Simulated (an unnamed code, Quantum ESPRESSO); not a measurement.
# Al(110), 7 layers: vacuum level and surface dipole, part 3 of 5

How much energy does it take to lift an electron out of Al(110), 7 layers, and how far do the settings matter?

Quantum ESPRESSO 7.5; plane-wave DFT, PBE, GBRV ultrasoft pseudopotentials; geometry and cross-check by the unnamed code with PAW datasets.

So far. Step 5 (Planar and running averages): Where the running mean is not flat inside, average.x's window, rounded to the grid, doesn't match the spacings there. Step 6 (Density by pp.x): The density integrates to 21.000 electrons, as the 21 of the input ask.

## Step 7: Projections on atomic orbitals

projwfc.x splits the states by atom and orbital; the spilling says how much the atomic basis misses.

The input, pdos.in:

```
&projwfc
  prefix = 'scf'
  outdir = './out'
  filpdos = 'pdos'
  Emin = -7.102
  Emax = 4.898
  DeltaE = 0.1
  ngauss = 0
  degauss = 0.01
/
```

On the command line:

```console
> OMP_NUM_THREADS=1 mpirun -n 2 projwfc.x -in pdos.in > pdos.out
```

What it wrote:

```text
[banner, memory and clock lines left out]
Program PROJWFC v.7.5 starts

          URL

     ./out/scf.save/

     IMPORTANT: XC functional enforced from input :
     Exchange-correlation= PBE
                           (   1   4   3   4   0   0   0)
     Any further DFT definition will be discarded
     Please, verify this is what you really want

     negative rho (up, down):  2.768E-04 0.000E+00

     Gaussian broadening (read from input): ngauss,degauss=   0    0.010000

     Calling projwave ....

  Problem Sizes
  natomwfc =           28
  nbnd     =           15
  nkstot   =           25
  npwx     =         4162
  nkb      =           63

     Atomic states used for projection
     (read from pseudopotential files):

     state #   1: atom   1 (Al ), wfc  1 (l=0 m= 1)
     state #   2: atom   1 (Al ), wfc  2 (l=1 m= 1)
     state #   3: atom   1 (Al ), wfc  2 (l=1 m= 2)
     state #   4: atom   1 (Al ), wfc  2 (l=1 m= 3)
     state #   5: atom   2 (Al ), wfc  1 (l=0 m= 1)
     state #   6: atom   2 (Al ), wfc  2 (l=1 m= 1)
     state #   7: atom   2 (Al ), wfc  2 (l=1 m= 2)
     state #   8: atom   2 (Al ), wfc  2 (l=1 m= 3)
     state #   9: atom   3 (Al ), wfc  1 (l=0 m= 1)
     state #  10: atom   3 (Al ), wfc  2 (l=1 m= 1)
     state #  11: atom   3 (Al ), wfc  2 (l=1 m= 2)
     state #  12: atom   3 (Al ), wfc  2 (l=1 m= 3)
     state #  13: atom   4 (Al ), wfc  1 (l=0 m= 1)
     state #  14: atom   4 (Al ), wfc  2 (l=1 m= 1)
     state #  15: atom   4 (Al ), wfc  2 (l=1 m= 2)
     state #  16: atom   4 (Al ), wfc  2 (l=1 m= 3)
     state #  17: atom   5 (Al ), wfc  1 (l=0 m= 1)
     state #  18: atom   5 (Al ), wfc  2 (l=1 m= 1)
     state #  19: atom   5 (Al ), wfc  2 (l=1 m= 2)
     state #  20: atom   5 (Al ), wfc  2 (l=1 m= 3)
     state #  21: atom   6 (Al ), wfc  1 (l=0 m= 1)
     state #  22: atom   6 (Al ), wfc  2 (l=1 m= 1)
     state #  23: atom   6 (Al ), wfc  2 (l=1 m= 2)
     state #  24: atom   6 (Al ), wfc  2 (l=1 m= 3)
     state #  25: atom   7 (Al ), wfc  1 (l=0 m= 1)
     state #  26: atom   7 (Al ), wfc  2 (l=1 m= 1)
     state #  27: atom   7 (Al ), wfc  2 (l=1 m= 2)
     state #  28: atom   7 (Al ), wfc  2 (l=1 m= 3)

[... projections of each state ...]
Lowdin Charges:

     Atom #   1: total charge =   2.9167, s =  1.0904,
     Atom #   1: total charge =   2.9167, p =  1.8262, pz=  0.5642, px=  0.5811, py=  0.6810,
     Atom #   2: total charge =   2.9759, s =  0.9503,
     Atom #   2: total charge =   2.9759, p =  2.0256, pz=  0.6617, px=  0.7009, py=  0.6630,
     Atom #   3: total charge =   2.9463, s =  0.9422,
     Atom #   3: total charge =   2.9463, p =  2.0041, pz=  0.6760, px=  0.6607, py=  0.6674,
     Atom #   4: total charge =   2.9960, s =  0.9567,
     Atom #   4: total charge =   2.9960, p =  2.0392, pz=  0.6874, px=  0.6742, py=  0.6776,
     Atom #   5: total charge =   2.9463, s =  0.9422,
     Atom #   5: total charge =   2.9463, p =  2.0041, pz=  0.6760, px=  0.6607, py=  0.6674,
     Atom #   6: total charge =   2.9759, s =  0.9503,
     Atom #   6: total charge =   2.9759, p =  2.0256, pz=  0.6617, px=  0.7009, py=  0.6630,
     Atom #   7: total charge =   2.9167, s =  1.0904,
     Atom #   7: total charge =   2.9167, p =  1.8262, pz=  0.5642, px=  0.5811, py=  0.6810,
     Spilling Parameter:   0.0155
```

This step gave:

* spilling of the projection: 0.0155

Projected DOS an atom over height of the atomic layer and energy from the Fermi level. Columns are the atomic layers from the bottom up.

Ten even steps from '_' (0.10 states/eV) to '@' (0.78 states/eV), each cell a mean:
```
::--::..::--::
@@++++++++++@@
%%====--====%%
----::--::----
**==++==++==**
##====++====##
==..::==::..==
##----==----##
--::::..::::--
++==========++
--==--::--==--
==----==----==
++++======++++
____..__..____
--==--==--==--
::--::::::--::
..::::--::::..
::==========::
______________
..::::::::::..
..::::..::::..
____..__..____
```
Columns: height of the atomic layer (Å) from 8.07 to 16.5 (not evenly spaced); rows upwards: energy from the Fermi level (eV) from -8.00 to 1.30.

The atomic orbitals miss 1.6 % of the occupied states; for empty states the projections can miss much more.

## Step 8: SCF with pw.x: open boundaries by the effective screening medium

Open boundaries by another road: assume_isolated = 'esm' with bc1, the slab centred on z = 0.

The input, esm.in:

```
&control
  prefix = 'esm'
  outdir = './out'
  pseudo_dir = './pseudo'
  calculation = 'scf'
  tprnfor = .true.
/
&system
  ibrav = 0
  nat = 7
  ntyp = 1
  ecutwfc = 40
  ecutrho = 200
  occupations = 'smearing'
  smearing = 'mv'
  degauss = 0.02
  assume_isolated = 'esm'
  esm_bc = 'bc1'
/
&electrons
  conv_thr = 1e-07
  mixing_beta = 0.4
  electron_maxstep = 120
  mixing_mode = 'local-TF'
/
ATOMIC_SPECIES
  Al  26.9815  al_pbe_v1.uspp.F.UPF
CELL_PARAMETERS angstrom
  4.05000000000000 0.00000000000000 0.00000000000000
  0.00000000000000 2.86378246380000 0.00000000000000
  0.00000000000000 0.00000000000000 24.59134739140000
ATOMIC_POSITIONS crystal
  Al  0.000000000000 0.000000000000 -0.171938914027
  Al  0.500000000000 0.500000000000 -0.119135674437
  Al  0.000000000000 0.000000000000 -0.058227440476
  Al  0.500000000000 0.500000000000 0.000000000624
  Al  0.000000000000 0.000000000000 0.058227441724
  Al  0.500000000000 0.500000000000 0.119135674956
  Al  0.000000000000 0.000000000000 0.171938914027
K_POINTS automatic
  8 8 1 0 0 0
```

On the command line:

```console
> OMP_NUM_THREADS=1 mpirun -n 2 pw.x -nk 2 -in esm.in > esm.out
```

What it wrote:

```text
[banner, memory and clock lines left out]
Program PWSCF v.7.5 starts
[citation notice left out]

[...]
Message from routine setup:
[...]
bravais-lattice index     =            0
     lattice parameter (alat)  =       7.6534  a.u.
     unit-cell volume          =    1924.7484 (a.u.)^3
     number of atoms/cell      =            7
     number of atomic types    =            1
     number of electrons       =        21.00
     number of Kohn-Sham states=           15
     kinetic-energy cutoff     =      40.0000  Ry
     charge density cutoff     =     200.0000  Ry
     scf convergence threshold =      1.0E-07
     mixing beta               =       0.4000
     number of iterations used =            8  local-TF  mixing
     Exchange-correlation= SLA  PW   PBE  PBE
                           (   1   4   3   4   0   0   0)

     Effective Screening Medium Method
     Boundary Conditions: Vacuum-Slab-Vacuum
     total charge in unit cell        =   0.0000
     grid points for fit at edges     =        4

[...]
PseudoPot. # 1 for Al read from file:
     ./pseudo/al_pbe_v1.uspp.F.UPF
     Pseudo is Ultrasoft + core correction, Zval =  3.0
     Generated by new atomic code, or converted to UPF format
     Using radial grid of  893 points,  3 beta functions with:
                l(1) =   0
                l(2) =   1
                l(3) =   2
     Q(r) pseudized with  8 coefficients,  rinner =    0.900   0.900   0.900
                                                       0.900   0.900

     atomic species   valence    mass     pseudopotential
     Al                3.00    26.98150     Al( 1.00)

      8 Sym. Ops., with inversion, found

[...]
number of k points=    25  Marzari-Vanderbilt smearing, width (Ry)=  0.0200
[...]
Dense  grid:    91823 G-vectors     FFT dimensions: (  36,  25, 216)

     Smooth grid:    65793 G-vectors     FFT dimensions: (  32,  24, 192)

     Initial potential from superposition of free atoms

     starting charge      20.9827, renormalised to      21.0000

     negative rho (up, down):  2.244E-04 0.000E+00
     Starting wfcs are   28 randomized atomic wfcs

     Self-consistent Calculation

     iteration #  1     ecut=    40.00 Ry     beta= 0.40
     Davidson diagonalization with overlap
     ethr =  1.00E-02,  avg # of iterations =  4.6

     negative rho (up, down):  3.580E-06 0.000E+00

     total energy              =     -46.66365988 Ry
     estimated scf accuracy    <       0.34397233 Ry

     iteration #  2     ecut=    40.00 Ry     beta= 0.40
[...]
total energy              =     -46.81067243 Ry
     estimated scf accuracy    <       0.27420457 Ry

     iteration #  3     ecut=    40.00 Ry     beta= 0.40
[...]
negative rho (up, down):  3.048E-04 0.000E+00

[...]
total energy              =     -46.80972123 Ry
     estimated scf accuracy    <       0.09106945 Ry

     iteration #  4     ecut=    40.00 Ry     beta= 0.40
[...]
negative rho (up, down):  3.014E-06 0.000E+00

[...]
total energy              =     -46.83479655 Ry
     estimated scf accuracy    <       0.01510774 Ry

     iteration #  5     ecut=    40.00 Ry     beta= 0.40
[...]
total energy              =     -46.85069174 Ry
     estimated scf accuracy    <       0.00936189 Ry

     iteration #  6     ecut=    40.00 Ry     beta= 0.40
[...]
c_bands:  1 eigenvalues not converged
[...]
negative rho (up, down):  9.475E-05 0.000E+00

[...]
total energy              =     -46.85001783 Ry
     estimated scf accuracy    <       0.00793915 Ry

[...]
iteration # 19     ecut=    40.00 Ry     beta= 0.40
[...]
c_bands:  1 eigenvalues not converged
[...]
negative rho (up, down):  2.772E-04 0.000E+00

[...]
total energy              =     -46.85080063 Ry
     estimated scf accuracy    <       0.00000018 Ry

     iteration # 20     ecut=    40.00 Ry     beta= 0.40
[...]
c_bands:  1 eigenvalues not converged
[...]
negative rho (up, down):  2.811E-04 0.000E+00

[...]
total energy              =     -46.85080026 Ry
     estimated scf accuracy    <       0.00000020 Ry

     iteration # 21     ecut=    40.00 Ry     beta= 0.40
[...]
negative rho (up, down):  2.817E-04 0.000E+00

[...]
total energy              =     -46.85080422 Ry
     estimated scf accuracy    <       0.00000015 Ry

     iteration # 22     ecut=    40.00 Ry     beta= 0.40
[...]
negative rho (up, down):  2.766E-04 0.000E+00

[...]
End of self-consistent calculation

          k = 0.0000 0.0000 0.0000 (  8333 PWs)   bands (ev):

   -14.7689 -13.9055 -12.4174 -10.3250  -8.1045  -6.6018  -5.8792  -5.8155
    -5.2119  -4.4384  -4.3187  -3.7539  -2.6051  -2.3661  -1.4748

          k = 0.0000 0.1768 0.0000 (  8277 PWs)   bands (ev):

   -14.4873 -13.6253 -12.1393 -10.0498  -7.8351  -6.3402  -5.6241  -5.5546
    -4.9465  -4.1785  -4.0574  -3.5277  -2.3831  -2.1063  -1.4776

[...]
the Fermi energy is    -3.9791 ev

!    total energy              =     -46.85080426 Ry
     estimated scf accuracy    <       0.00000004 Ry
     smearing contrib. (-TS)   =       0.00048863 Ry
     internal energy E=F+TS    =     -46.85129289 Ry

     The total energy is F=E-TS. E is the sum of the following terms:
     one-electron contribution =     871.11090302 Ry
     hartree contribution      =    -434.26776878 Ry
     xc contribution           =     -29.73898344 Ry
     ewald contribution        =    -453.95544368 Ry

     convergence has been achieved in  22 iterations

     negative rho (up, down):  2.766E-04 0.000E+00

     Forces acting on atoms (cartesian axes, Ry/au):

     atom    1 type  1   force =     0.00000000    0.00000000    0.00019562
     atom    2 type  1   force =     0.00000000    0.00000000   -0.00035392
     atom    3 type  1   force =     0.00000000    0.00000000    0.00380841
     atom    4 type  1   force =     0.00000000    0.00000000    0.00000000
     atom    5 type  1   force =     0.00000000    0.00000000   -0.00380841
     atom    6 type  1   force =     0.00000000    0.00000000    0.00035392
     atom    7 type  1   force =     0.00000000    0.00000000   -0.00019562

     Total force =     0.005416     Total SCF correction =     0.000319

[...]
```

Numbers from this step:

```
Fermi energy                                                   : -3.979 eV
vacuum line at the lower end of the cell, over the Fermi level : 3.979 eV
vacuum line at the upper end of the cell, over the Fermi level : 3.979 eV
```

The potential energy, planar mean oscillates, so the rows of the table below give means over windows of 1.37 Å about each position, cut where the curve ends. Its maxima inside the range that stand out by 2 % of the span (Å: eV): -3.5: -6.58, -2.2: -4.57, -0.7: -5.16, 0.7: -5.16, 2.2: -4.57, 3.5: -6.58. Its minima: -4.1: -8.22, -3.0: -8.53, -1.5: -8.25, 0.0: -8.33, 1.5: -8.25, 3.0: -8.53, 4.1: -8.22.

Electrostatic potential energy of an electron; zero at the Fermi level. Table of potential energy, planar mean by z; means over each step:

z (Å), potential energy, planar mean (eV) and a bar from the least value:
```
   -11.62       3.98 ##############################
   -10.25       3.98 ##############################
    -8.88       3.98 ##############################
    -7.51       3.96 ##############################
    -6.14       3.51 #############################
    -4.77      -3.14 ############
    -3.40      -7.56 
    -2.03      -6.32 ###
    -0.66      -6.69 ##
     0.71      -6.69 ##
     2.08      -6.31 ###
     3.45      -7.58 
     4.82      -2.67 #############
     6.19       3.57 #############################
     7.56       3.97 ##############################
     8.93       3.98 ##############################
    10.30       3.98 ##############################
    11.67       3.98 ##############################
```

The vacuum levels are read from the outermost 0.7 Å of the cell on either side.

The run needed 22 iterations to bring the estimated error under 1e-07 Ry; the largest force on any atom, held or free, is 0.10 eV/Å.

The upper level is 3.979 eV against 3.980 eV from the periodic run.

## Step 9: Self-consistent run: PBE, SG15 norm-conserving

Next, another level on the same atoms.

Level of this step: plane-wave DFT, PBE, SG15 norm-conserving pseudopotentials (Quantum ESPRESSO 7.5).

The input, sg15-pbe.in:

```
&control
  prefix = 'sg15-pbe'
  outdir = './out'
  pseudo_dir = './pseudo'
  calculation = 'scf'
  tprnfor = .true.
/
&system
  ibrav = 0
  nat = 7
  ntyp = 1
  ecutwfc = 60
  ecutrho = 240
  occupations = 'smearing'
  smearing = 'mv'
  degauss = 0.02
/
&electrons
  conv_thr = 1e-07
  mixing_beta = 0.4
  electron_maxstep = 120
  mixing_mode = 'local-TF'
/
ATOMIC_SPECIES
  Al  26.9815  Al_ONCV_PBE-1.2.upf
CELL_PARAMETERS angstrom
  4.05000000000000 0.00000000000000 0.00000000000000
  0.00000000000000 2.86378246380000 0.00000000000000
  0.00000000000000 0.00000000000000 24.59134739140000
ATOMIC_POSITIONS crystal
  Al  0.000000000000 0.000000000000 0.328061085349
  Al  0.500000000000 0.500000000000 0.380864324939
  Al  0.000000000000 0.000000000000 0.441772558900
  Al  0.500000000000 0.500000000000 0.500000000000
  Al  0.000000000000 0.000000000000 0.558227441100
  Al  0.500000000000 0.500000000000 0.619135674332
  Al  0.000000000000 0.000000000000 0.671938913403
K_POINTS automatic
  8 8 1 0 0 0
```

On the command line:

```console
> OMP_NUM_THREADS=1 mpirun -n 2 pw.x -nk 2 -in sg15-pbe.in > sg15-pbe.out
```

What it wrote:

```text
[banner, memory and clock lines left out]
Program PWSCF v.7.5 starts
[citation notice left out]

[...]
Message from routine setup:
[...]
bravais-lattice index     =            0
     lattice parameter (alat)  =       7.6534  a.u.
     unit-cell volume          =    1924.7484 (a.u.)^3
     number of atoms/cell      =            7
     number of atomic types    =            1
     number of electrons       =        77.00
     number of Kohn-Sham states=           47
     kinetic-energy cutoff     =      60.0000  Ry
     charge density cutoff     =     240.0000  Ry
     scf convergence threshold =      1.0E-07
     mixing beta               =       0.4000
     number of iterations used =            8  local-TF  mixing
     Exchange-correlation= PBE
                           (   1   4   3   4   0   0   0)

[...]
PseudoPot. # 1 for Al read from file:
     ./pseudo/Al_ONCV_PBE-1.2.upf
     Pseudo is Norm-conserving, Zval = 11.0
     Generated using ONCVPSP code by D. R. Hamann
     Using radial grid of  602 points,  4 beta functions with:
                l(1) =   0
                l(2) =   0
                l(3) =   1
                l(4) =   1

     atomic species   valence    mass     pseudopotential
     Al               11.00    26.98150     Al( 1.00)

      8 Sym. Ops., with inversion, found

[...]
number of k points=    25  Marzari-Vanderbilt smearing, width (Ry)=  0.0200
[...]
Dense  grid:   120783 G-vectors     FFT dimensions: (  40,  27, 240)

     Initial potential from superposition of free atoms

     starting charge      76.4293, renormalised to      77.0000

     negative rho (up, down):  4.669E-04 0.000E+00
     Starting wfcs are random

     Self-consistent Calculation

     iteration #  1     ecut=    60.00 Ry     beta= 0.40
     Davidson diagonalization with overlap
     ethr =  1.00E-02,  avg # of iterations = 10.4

     Threshold (ethr) on eigenvalues was too large:
     Diagonalizing with lowered threshold

     Davidson diagonalization with overlap
     ethr =  3.70E-04,  avg # of iterations =  2.9

     negative rho (up, down):  1.549E-08 0.000E+00

     total energy              =    -968.81030996 Ry
     estimated scf accuracy    <       0.26631721 Ry

     iteration #  2     ecut=    60.00 Ry     beta= 0.40
[...]
total energy              =    -968.76228734 Ry
     estimated scf accuracy    <       0.13146069 Ry

     iteration #  3     ecut=    60.00 Ry     beta= 0.40
[...]
total energy              =    -968.77202516 Ry
     estimated scf accuracy    <       0.00574408 Ry

     iteration #  4     ecut=    60.00 Ry     beta= 0.40
[...]
total energy              =    -968.77231009 Ry
     estimated scf accuracy    <       0.00079869 Ry

     iteration #  5     ecut=    60.00 Ry     beta= 0.40
[...]
total energy              =    -968.77239947 Ry
     estimated scf accuracy    <       0.00024670 Ry

     iteration #  6     ecut=    60.00 Ry     beta= 0.40
[...]
total energy              =    -968.77239332 Ry
     estimated scf accuracy    <       0.00012103 Ry

     iteration #  7     ecut=    60.00 Ry     beta= 0.40
[...]
negative rho (up, down):  1.771E-07 0.000E+00

[...]
total energy              =    -968.77239900 Ry
     estimated scf accuracy    <       0.00008222 Ry

     iteration #  8     ecut=    60.00 Ry     beta= 0.40
[...]
negative rho (up, down):  2.226E-05 0.000E+00

[...]
total energy              =    -968.77241291 Ry
     estimated scf accuracy    <       0.00000486 Ry

     iteration #  9     ecut=    60.00 Ry     beta= 0.40
[...]
total energy              =    -968.77242016 Ry
     estimated scf accuracy    <       0.00000348 Ry

     iteration # 10     ecut=    60.00 Ry     beta= 0.40
[...]
total energy              =    -968.77242071 Ry
     estimated scf accuracy    <       0.00000010 Ry

     iteration # 11     ecut=    60.00 Ry     beta= 0.40
[...]
End of self-consistent calculation

          k = 0.0000 0.0000 0.0000 ( 15177 PWs)   bands (ev):

  -101.4391-101.4390-101.3861-101.3858-101.3383-101.3370-101.3179 -62.9628
   -62.9628 -62.9198 -62.9198 -62.8836 -62.8835 -62.8826 -62.8826 -62.8637
   -62.8637 -62.8576 -62.8575 -62.8310 -62.8289 -62.8217 -62.8208 -62.8201
   -62.8154 -62.8044 -62.8015 -62.7974  -8.6311  -7.7700  -6.2860  -4.1988
    -1.9818  -0.4758   0.2399   0.3047   0.8995   1.6764   1.7951   2.3613
     3.5175   3.7482   4.6422   5.4573   5.7408   6.1256   6.6947

          k = 0.0000 0.1768 0.0000 ( 15169 PWs)   bands (ev):

  -101.4389-101.4389-101.3859-101.3857-101.3379-101.3370-101.3178 -62.9627
   -62.9627 -62.9196 -62.9196 -62.8853 -62.8853 -62.8824 -62.8823 -62.8654
   -62.8654 -62.8574 -62.8574 -62.8307 -62.8289 -62.8233 -62.8226 -62.8201
   -62.8151 -62.8043 -62.8030 -62.7975  -8.3495  -7.4899  -6.0081  -3.9239
    -1.7127  -0.2164   0.4948   0.5639   1.1663   1.9354   2.0570   2.5866
     3.7384   4.0084   4.6467   4.7662   5.5742   5.8565   6.0827

[...]
the Fermi energy is     2.1378 ev

!    total energy              =    -968.77242107 Ry
     estimated scf accuracy    <       0.00000003 Ry
     smearing contrib. (-TS)   =       0.00046532 Ry
     internal energy E=F+TS    =    -968.77288639 Ry

     The total energy is F=E-TS. E is the sum of the following terms:
     one-electron contribution =   -5537.85408337 Ry
     hartree contribution      =    2689.20689191 Ry
     xc contribution           =    -109.25224018 Ry
     ewald contribution        =    1989.12654525 Ry

     convergence has been achieved in  11 iterations

     Forces acting on atoms (cartesian axes, Ry/au):

     atom    1 type  1   force =     0.00000000    0.00000000   -0.00041347
     atom    2 type  1   force =     0.00000000    0.00000000   -0.00026151
     atom    3 type  1   force =     0.00000000    0.00000000    0.00373972
     atom    4 type  1   force =     0.00000000    0.00000000    0.00000000
     atom    5 type  1   force =     0.00000000    0.00000000   -0.00373972
     atom    6 type  1   force =     0.00000000    0.00000000    0.00026151
     atom    7 type  1   force =     0.00000000    0.00000000    0.00041347

     Total force =     0.005334     Total SCF correction =     0.000618
     SCF correction compared to forces is large: reduce conv_thr to get better values

[...]
```

Read from the output:

| Property | Result |
| --- | --- |
| free energy | -13180.8203 eV |
| Fermi energy | 2.138 eV |

[end of part 3 of 5]

[Logs are printed without paths, hosts, clocks, repeated set-up lines and the standing remarks that a program may print on its own settings, such as how far it seeks lower states.]

[Hosts, paths, dates, database ids (printed as entryN), source tags and the programs' standing remarks are cut or masked in the printed files.]

[Maps of the electrostatic potential energy from the unnamed code leave out the sawtooth potential of an applied field or a dipole correction, so their vacuum need not be flat; planar profiles and work functions include it.]
